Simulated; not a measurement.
# Tl2S (model cell, started as cuprite): following an unstable mode, part 2 of 3

Aim: this structure of Tl2S (model cell, started as cuprite) is to be tested for unstable modes, and one is followed downhill.

DFT PBEsol, scalar-relativistic, plane waves, PAW.

So far, highest frequency on the path or at a solved wavevector (cm⁻¹): step 2 (response at finite wavevector) 134. Also lowest frequency on the path (cm⁻¹): step 2 -147.

The structure was built from a prototype and need not be the compound's stable phase.

## 6. Relaxing from the distorted cell

Starting from the lowest point found, all atoms and the cell are let go, so that strain and other modes of the same symmetry can join in.

input.yaml

```yaml
crystal:
  lattice:
    - [6.6368285313, 0.0, 0.0]
    - [0.0, 6.6368285313, 0.0]
    - [0.0, 0.0, 6.6368285313]
  atoms:
    - { symbol: S, position: [-0.0904046258, 0.0, 0.0] }
    - { symbol: S, position: [0.4095953742, 0.5, 0.5] }
    - { symbol: Tl, position: [0.2570906456, 0.2496495424, 0.2496495424] }
    - { symbol: Tl, position: [0.7570906456, 0.7496495424, 0.2503504576] }
    - { symbol: Tl, position: [0.7570906456, 0.2503504576, 0.7496495424] }
    - { symbol: Tl, position: [0.2570906456, 0.7503504576, 0.7503504576] }
kpoints:
  mp_grid: { grid: [6, 6, 6] }
hamiltonian:
  xc: pbesol
scf:
  occupations: { method: methfessel_paxton, width: 0.2 }
output:
  forces: true
  stress: true
  eigenvalues: true
relax:
  adjacent_minimum: "off"
  f_tol: 0.002
  max_steps: 120
  cell: { stress_tol: 0.03 }
```

The run is started by

```
> dft run input.yaml --threads 8 --pin off --max-ram 14336MiB --backend cpu --events-out ev --progress --plain --runs-dir out
```

Numbers of over 12 decimals in the logs are rounded to 6 here.

The program printed:

```text
[...]
Crystal: 6 atoms, lattice volume = 292.336 Å³
Basis set: ecut = 420 eV, 5695 PW (Γ), exchange–correlation on 90×90×90 points (8 copies of the dense FFT grid, shifted against one another)
Bands: 39, of which v1, the nominal top of the filled ones, is band 32 counted from 1 (31 counted from 0)
Symmetry: 8 space group operations
[...]
k-points: 40 of 216 (time reversal used)
[...]
SCF iter   1: F=—  HF=-46950.842460 eV  |F-HF|=—  |Δ(HF+E_count)|=         —  Δρ=3.21e-3  dr2=5.17e-2  ethr=1.77e-3  ⟨swp⟩=6.2  Hψ=5667  notcnv=0
[...]
SCF iter   7: F=-46950.846098 eV  HF=-46950.846098 eV  |F-HF|=1.29e-8  |Δ(HF+E_count)|=   7.09e-8  S|Δr|=    0.00e0  Δρ=2.44e-6  dr2=2.28e-8  ethr=1.56e-10  ⟨swp⟩=9.6  Hψ=7079  notcnv=0
SCF 1 converged in 7 iterations: F = -46950.846098 eV  dr2 = 2.28e-8
[...]
relax step   1: F+E_penalty+E_count = -46950.84609799 eV  Δ(F+E_penalty+E_count) = +0.000e0 eV  max|allowed force component| = 4.066e-1 eV/Å  Δτ_max = 0.0000 Å  P = +0.904 GPa  Ω = 292.336 Å³  (7 SCF iters, dr2 threshold 1.00e-7 eV, accepted)
Crystal: 6 atoms, lattice volume = 292.105 Å³
Basis set: ecut = 420 eV, 5715 PW (Γ), exchange–correlation on 90×90×90 points (8 copies of the dense FFT grid, shifted against one another)
[...]
SCF iter   6: F=-46951.212123 eV  HF=-46951.212123 eV  |F-HF|=1.24e-7  |Δ(HF+E_count)|=   3.56e-6  S|Δr|=    0.00e0  Δρ=9.31e-6  dr2=2.58e-7  ethr=9.37e-10  ⟨swp⟩=7.2  Hψ=7168  notcnv=0
SCF 2 converged in 6 iterations: F = -46951.212123 eV  dr2 = 2.58e-7
[...]
relax step   2: F+E_penalty+E_count = -46951.21212274 eV  Δ(F+E_penalty+E_count) = -3.660e-1 eV  max|allowed force component| = 2.313e-1 eV/Å  Δτ_max = 0.1939 Å  P = -0.396 GPa  Ω = 292.105 Å³  energy of the carried Pulay correction = +2.470e-5 eV  (6 SCF iters, dr2 threshold 6.00e-7 eV, accepted)
Crystal: 6 atoms, lattice volume = 283.487 Å³
Basis set: ecut = 420 eV, 5571 PW (Γ), exchange–correlation on 90×90×90 points (8 copies of the dense FFT grid, shifted against one another)
[...]
SCF iter   7: F=-46951.525839 eV  HF=-46951.525838 eV  |F-HF|=3.24e-7  |Δ(HF+E_count)|=   2.66e-6  S|Δr|=    0.00e0  Δρ=6.38e-6  dr2=2.12e-7  ethr=9.37e-10  ⟨swp⟩=6.6  Hψ=7085  notcnv=0
SCF 3 converged in 7 iterations: F = -46951.525839 eV  dr2 = 2.12e-7
[...]
relax step   3: F+E_penalty+E_count = -46951.52583861 eV  Δ(F+E_penalty+E_count) = -3.137e-1 eV  max|allowed force component| = 1.435e-1 eV/Å  Δτ_max = 0.1954 Å  P = -1.446 GPa  Ω = 283.487 Å³  energy of the carried Pulay correction = +9.672e-4 eV  (7 SCF iters, dr2 threshold 6.00e-7 eV, accepted)
[... from here on, the SCF cycles and remarks between the steps are left out ...]
relax step   4: F+E_penalty+E_count = -46951.82729983 eV  Δ(F+E_penalty+E_count) = -3.015e-1 eV  max|allowed force component| = 5.991e-2 eV/Å  Δτ_max = 0.1949 Å  P = -1.954 GPa  Ω = 262.182 Å³  energy of the carried Pulay correction = +3.477e-3 eV  (7 SCF iters, dr2 threshold 6.00e-7 eV, accepted)
relax step   5: F+E_penalty+E_count = -46951.99951645 eV  Δ(F+E_penalty+E_count) = -1.722e-1 eV  max|allowed force component| = 4.605e-1 eV/Å  Δτ_max = 0.1734 Å  P = -0.945 GPa  Ω = 230.279 Å³  energy of the carried Pulay correction = +7.803e-3 eV  (7 SCF iters, dr2 threshold 6.00e-7 eV, accepted)
relax step   6: F+E_penalty+E_count = -46952.24031177 eV  Δ(F+E_penalty+E_count) = -2.408e-1 eV  max|allowed force component| = 1.461e-1 eV/Å  Δτ_max = 0.0475 Å  P = -0.073 GPa  Ω = 217.624 Å³  energy of the carried Pulay correction = +9.749e-3 eV  (6 SCF iters, dr2 threshold 6.00e-7 eV, accepted)
relax step   7: F+E_penalty+E_count = -46952.34287826 eV  Δ(F+E_penalty+E_count) = -1.026e-1 eV  max|allowed force component| = 6.456e-2 eV/Å  Δτ_max = 0.0726 Å  P = +0.608 GPa  Ω = 208.160 Å³  energy of the carried Pulay correction = +1.130e-2 eV  (5 SCF iters, dr2 threshold 6.00e-7 eV, accepted)
relax step   8: F+E_penalty+E_count = -46952.40998944 eV  Δ(F+E_penalty+E_count) = -6.711e-2 eV  max|allowed force component| = 1.851e-1 eV/Å  Δτ_max = 0.0380 Å  P = +0.098 GPa  Ω = 210.782 Å³  energy of the carried Pulay correction = +1.086e-2 eV  (6 SCF iters, dr2 threshold 6.00e-7 eV, accepted)
relax step   9: F+E_penalty+E_count = -46952.45476288 eV  Δ(F+E_penalty+E_count) = -4.477e-2 eV  max|allowed force component| = 4.174e-2 eV/Å  Δτ_max = 0.0626 Å  P = -0.358 GPa  Ω = 215.992 Å³  energy of the carried Pulay correction = +1.001e-2 eV  (6 SCF iters, dr2 threshold 6.00e-7 eV, accepted)
relax step  10: F+E_penalty+E_count = -46952.46361913 eV  Δ(F+E_penalty+E_count) = -8.856e-3 eV  max|allowed force component| = 2.648e-2 eV/Å  Δτ_max = 0.0200 Å  P = +0.301 GPa  Ω = 210.357 Å³  energy of the carried Pulay correction = +1.094e-2 eV  (6 SCF iters, dr2 threshold 6.00e-7 eV, accepted)
relax step  11: F+E_penalty+E_count = -46952.46531194 eV  Δ(F+E_penalty+E_count) = -1.693e-3 eV  max|allowed force component| = 3.219e-2 eV/Å  Δτ_max = 0.0209 Å  P = -0.091 GPa  Ω = 214.227 Å³  energy of the carried Pulay correction = +1.030e-2 eV  (5 SCF iters, dr2 threshold 3.94e-7 eV, accepted)
relax step  12: F+E_penalty+E_count = -46952.46706513 eV  Δ(F+E_penalty+E_count) = -1.753e-3 eV  max|allowed force component| = 3.965e-3 eV/Å  Δτ_max = 0.0133 Å  P = +0.005 GPa  Ω = 213.171 Å³  energy of the carried Pulay correction = +1.047e-2 eV  (5 SCF iters, dr2 threshold 6.47e-8 eV, accepted)
relax step  13: F+E_penalty+E_count = -46952.46708382 eV  Δ(F+E_penalty+E_count) = -1.869e-5 eV  max|allowed force component| = 1.627e-4 eV/Å  Δτ_max = 0.0021 Å  P = +0.000 GPa  Ω = 213.216 Å³  energy of the carried Pulay correction = +1.046e-2 eV  (5 SCF iters, dr2 threshold 9.83e-10 eV, accepted)
Basis set: ecut = 420 eV, 4189 PW (Γ), exchange–correlation on 72×90×90 points (8 copies of the dense FFT grid, shifted against one another)
[...]
SCF iter   6: F=-46952.463649 eV  HF=-46952.463649 eV  |F-HF|=2.91e-11  |Δ(HF+E_count)|=    0.00e0  S|Δr|=    0.00e0  Δρ=2.36e-8  dr2=1.49e-12  ethr=1.00e-12  ⟨swp⟩=5.9  Hψ=7118  notcnv=0
SCF 14 converged in 6 iterations: F = -46952.463649 eV  dr2 = 1.49e-12
relax step  14: F+E_penalty+E_count = -46952.46364869 eV  Δ(F+E_penalty+E_count) = +3.435e-3 eV  max|allowed force component| = 1.317e-4 eV/Å  Δτ_max = 0.0000 Å  P = -0.016 GPa  Ω = 213.216 Å³  stress off target by 2.16e-2 GPa  SCF on the basis re-selected at this cell (its energy is not comparable with the rows above)  (6 SCF iters)
basis re-selected at this cell: Δ(F+E_penalty+E_count) = +3.435e-3 eV, ΔP = -0.017 GPa vs the last step (what re-selecting the basis moved, of the pressure what is left beyond the Pulay correction that the steps carried, after the strain that the cell walked since its last selection, with what the two solves' SCF thresholds leave and, on support functions, any second-order correction that the steps lacked; it is no measure of the basis error at this ecutwfc). The dense FFT grid was sized anew with the basis: this SCF ran on 36×45×45 points, the steps before it on 45×45×45, so part of this shift can come from that change (see relax.cell in the input reference). [rest of the remark cut]
SCF converged after 6 iterations
[...]
Free energy (F): -46952.463649 eV
[...]
Internal energy: -46952.465997 eV  (E = F + TS)
E sigma→0 (E₀):  -46952.464236 eV
Entropy (-TS):   0.002348 eV (0.391 meV/atom)
Fermi energy:    5.683496 eV
[...]
--- Forces (eV/Å), atoms counted from 1 ---
  atom   1  S      0.00002397    -0.00000000     0.00000000
  atom   2  S      0.00002397    -0.00000000    -0.00000000
  atom   3  Tl    -0.00001195    -0.00013167    -0.00013167
  atom   4  Tl    -0.00001195    -0.00013167     0.00013167
  atom   5  Tl    -0.00001195     0.00013167    -0.00013167
  atom   6  Tl    -0.00001195     0.00013167     0.00013167
  max |Σ_I F_I| component: 1.35e-7 eV/Å
--- Stress (GPa, compression-positive) ---
       -0.021572      -0.000000      -0.000000
       -0.000000      -0.013702       0.000000
       -0.000000       0.000000      -0.013702
  P = ⅓ Tr σ = -0.0163 GPa (-0.163 kbar)
--- Band table (eV; the first three rows and the last of 40) ---
  k-point 0: bands = [... 28 lower, 3.1621, 3.5367, 4.8937, 5.6838, 5.6838, 6.7498, 7.3850, 8.4264, ... 3 higher]
  k-point 1: bands = [... 28 lower, 3.2036, 3.4607, 5.1032, 5.3392, 5.3739, 7.3002, 7.5742, 8.4204, ... 3 higher]
  k-point 2: bands = [... 28 lower, 3.2596, 3.2922, 4.8991, 4.9113, 5.6974, 7.2187, 8.1398, 8.4750, ... 3 higher]
  k-point 39: bands = [... 28 lower, 4.3763, 4.3763, 4.5076, 4.5076, 6.3958, 6.3958, 7.7186, 7.7187, ... 3 higher]
--- Relaxed structure (13 steps of the walk, 13 accepted, 1 SCFs on fresh bases) ---
  F+E_penalty+E_count = -46952.46364869 eV   max|allowed force component| = 1.317e-4 eV/Å   (the final SCF, on the basis selected at the relaxed cell)
  cell:  # Å, volume = 213.2163 Å³
    - [4.957962, 0, 0.0]
    - [0, 6.557807, 0]
    - [0.0, 0, 6.557807]
  atoms:
    - { symbol: S, position: [-0.192076, 2.4830945901432877e-18, 6.970090077595151e-19] }
    - { symbol: S, position: [0.307924, 0.500000, 0.500000] }
    - { symbol: Tl, position: [0.307926, 0.187130, 0.187130] }
    - { symbol: Tl, position: [0.807926, 0.687130, 0.312870] }
    - { symbol: Tl, position: [0.807926, 0.312870, 0.687130] }
    - { symbol: Tl, position: [0.307926, 0.812870, 0.812870] }
```

Wall time 2 min (8 threads of Arm Neoverse N1, shared host); peak memory 1 GiB; 15 min of CPU time.

Step by step:

| step | energy less that of the first step (eV) | largest force component (eV/Å) | pressure (GPa) | volume (Å³) |
| --- | --- | --- | --- | --- |
| 1 | 0.0000 | 0.4066 | 0.90 | 292.34 |
| 2 | -0.3660 | 0.2314 | -0.40 | 292.10 |
| 3 | -0.6797 | 0.1435 | -1.45 | 283.49 |
| 4 | -0.9812 | 0.0599 | -1.95 | 262.18 |
| 5 | -1.1534 | 0.4606 | -0.94 | 230.28 |
| 6 | -1.3942 | 0.1461 | -0.07 | 217.62 |
| 7 | -1.4968 | 0.0646 | 0.61 | 208.16 |
| 8 | -1.5639 | 0.1851 | 0.10 | 210.78 |
| 9 | -1.6087 | 0.0417 | -0.36 | 215.99 |
| 10 | -1.6175 | 0.0265 | 0.30 | 210.36 |
| 11 | -1.6192 | 0.0322 | -0.09 | 214.23 |
| 12 | -1.6210 | 0.0040 | 0.00 | 213.17 |
| 13 | -1.6210 | 0.0002 | 0.00 | 213.22 |
| 14* | -1.6176 | 0.0001 | -0.02 | 213.22 |

Relaxation steps marked * repeat the geometry before them on a plane-wave basis chosen anew for their cell, so energy and pressure can jump there.

Forces are held to the 8 operations that the run works with; a distortion that breaks them can't arise in this run.

| cell as run | before | after | change |
| --- | --- | --- | --- |
| a (Å) | 6.637 | 4.958 | -25.3 % |
| b (Å) | 6.637 | 6.558 | -1.2 % |
| c (Å) | 6.637 | 6.558 | -1.2 % |
| volume (Å³/atom) | 48.72 | 35.54 | -27.1 % |

The atoms that moved most (Å, as changes of fractional coordinates times the final cell):

| atom | dx | dy | dz | length |
| --- | --- | --- | --- | --- |
| Tl6 | 0.252 | 0.410 | 0.410 | 0.632 |
| Tl4 | 0.252 | -0.410 | 0.410 | 0.632 |
| Tl5 | 0.252 | 0.410 | -0.410 | 0.632 |
| Tl3 | 0.252 | -0.410 | -0.410 | 0.632 |
| S1 | -0.504 | 0.000 | 0.000 | 0.504 |
| S2 | -0.504 | 0.000 | 0.000 | 0.504 |

Final coordinates:

```xyz
6
Lattice="4.9580 0.0000 0.0000 0.0000 6.5578 0.0000 0.0000 0.0000 6.5578" Properties=species:S:1:pos:R:3 pbc="T T T"
S    -0.9523    0.0000    0.0000
S     1.5267    3.2789    3.2789
Tl    1.5267    1.2272    1.2272
Tl    4.0057    4.5061    2.0517
Tl    4.0057    2.0517    4.5061
Tl    1.5267    5.3306    5.3306
```

This step gave:

```yaml
pressure: -0.01633 GPa
volume_per_atom: 35.54 Å³
gap_on_the_k_mesh: 0 eV
```

The distorted start has space group P4_2nm; the relaxation ends in P4_2/mnm.

## 7. The new phase in its own primitive cell

The relaxed structure is symmetrised, reduced to its primitive cell and relaxed tightly, as its phonons need.

input.yaml

```yaml
crystal:
  lattice:
    - [6.5578071904, 0.0, 0.0]
    - [0.0, 6.5578071904, 0.0]
    - [0.0, 0.0, 4.9579622144]
  atoms:
    - { symbol: S, position: [0.0, 0.0, 0.5] }
    - { symbol: S, position: [0.5, 0.5, 0.0] }
    - { symbol: Tl, position: [0.1871304537, 0.1871304537, 0.0] }
    - { symbol: Tl, position: [0.6871304537, 0.3128695463, 0.5] }
    - { symbol: Tl, position: [0.3128695463, 0.6871304537, 0.5] }
    - { symbol: Tl, position: [0.8128695463, 0.8128695463, 0.0] }
kpoints:
  mp_grid: { grid: [6, 6, 8] }
hamiltonian:
  xc: pbesol
scf:
  occupations: { method: methfessel_paxton, width: 0.2 }
output:
  forces: true
  stress: true
  eigenvalues: true
relax:
  adjacent_minimum: "off"
  f_tol: 0.001
  max_steps: 60
  cell: { stress_tol: 0.01 }
```

The program printed:

```text
[...]
Crystal: 6 atoms, lattice volume = 213.216 Å³
Basis set: ecut = 420 eV, 4189 PW (Γ), exchange–correlation on 90×90×72 points (8 copies of the dense FFT grid, shifted against one another)
Bands: 39, of which v1, the nominal top of the filled ones, is band 32 counted from 1 (31 counted from 0)
Symmetry: 16 space group operations
[...]
k-points: 50 of 288
[...]
cell:  # Å, volume = 212.8667 Å³
    - [6.528685, 0, 0]
    - [0, 6.528685, 0]
    - [0, 0, 4.994089]
  atoms:
    - { symbol: S, position: [0, 0, 0.500000] }
    - { symbol: S, position: [0.500000, 0.500000, 0] }
    - { symbol: Tl, position: [0.186577, 0.186577, 0] }
    - { symbol: Tl, position: [0.686577, 0.313423, 0.500000] }
    - { symbol: Tl, position: [0.313423, 0.686577, 0.500000] }
    - { symbol: Tl, position: [0.813423, 0.813423, 0] }
[key lines of the parts left out:]
SCF converged after 5 iterations
Free energy (F): -46952.456955 eV
Fermi energy:    5.636064 eV
P = ⅓ Tr σ = -0.0051 GPa (-0.051 kbar)
```

The job ended after 35 s (8 threads; peak memory 0.95 GiB; 4.4 min of CPU time).

Step by step:

| step | energy less that of the first step (eV) | largest force component (eV/Å) | pressure (GPa) | volume (Å³) |
| --- | --- | --- | --- | --- |
| 1 | 0.0000 | 0.0041 | -0.01 | 213.22 |
| 2 | 0.0000 | 0.0013 | 0.00 | 213.16 |
| 3 | -0.0001 | 0.0018 | 0.00 | 213.09 |
| 4 | -0.0001 | 0.0016 | -0.01 | 213.19 |
| 5 | -0.0001 | 0.0021 | -0.01 | 213.15 |
| 6 | -0.0002 | 0.0008 | 0.00 | 212.87 |
| 7* | -0.0002 | 0.0008 | -0.01 | 212.87 |

Relaxation steps marked * repeat the geometry before them on a plane-wave basis chosen anew for their cell, so energy and pressure can jump there.

The run keeps the 16 symmetry operations that it works with, so distortions that break them were not tested.

| conventional cell, symmetrised | before | after | change |
| --- | --- | --- | --- |
| a (Å) | 6.558 | 6.529 | -0.4 % |
| b (Å) | 6.558 | 6.529 | -0.4 % |
| c (Å) | 4.958 | 4.994 | +0.7 % |
| volume (Å³/atom) | 35.54 | 35.48 | -0.2 % |

Final coordinates:

```xyz
6
Lattice="6.5287 0.0000 0.0000 0.0000 6.5287 0.0000 0.0000 0.0000 4.9941" Properties=species:S:1:pos:R:3 pbc="T T T"
S     0.0000    0.0000    2.4970
S     3.2643    3.2643    0.0000
Tl    1.2181    1.2181    0.0000
Tl    4.4824    2.0462    2.4970
Tl    2.0462    4.4824    2.4970
Tl    5.3106    5.3106    0.0000
```

Numbers from this step:

- pressure: -0.005054 GPa
- volume per atom: 35.48 Å³

The largest force component left is 0.80 meV/Å and the pressure is -0.005 GPa, within the tolerances set. The cell now holds 35.48 Å³/atom.

[end of part 2 of 3]

[Logs are printed without paths, hosts, clocks, repeated set-up lines and the standing remarks that a program may print on its own settings, such as how far it seeks lower states.]

[Hosts, paths, dates, database ids (printed as entryN), source tags and the programs' standing remarks are cut or masked in the printed files.]
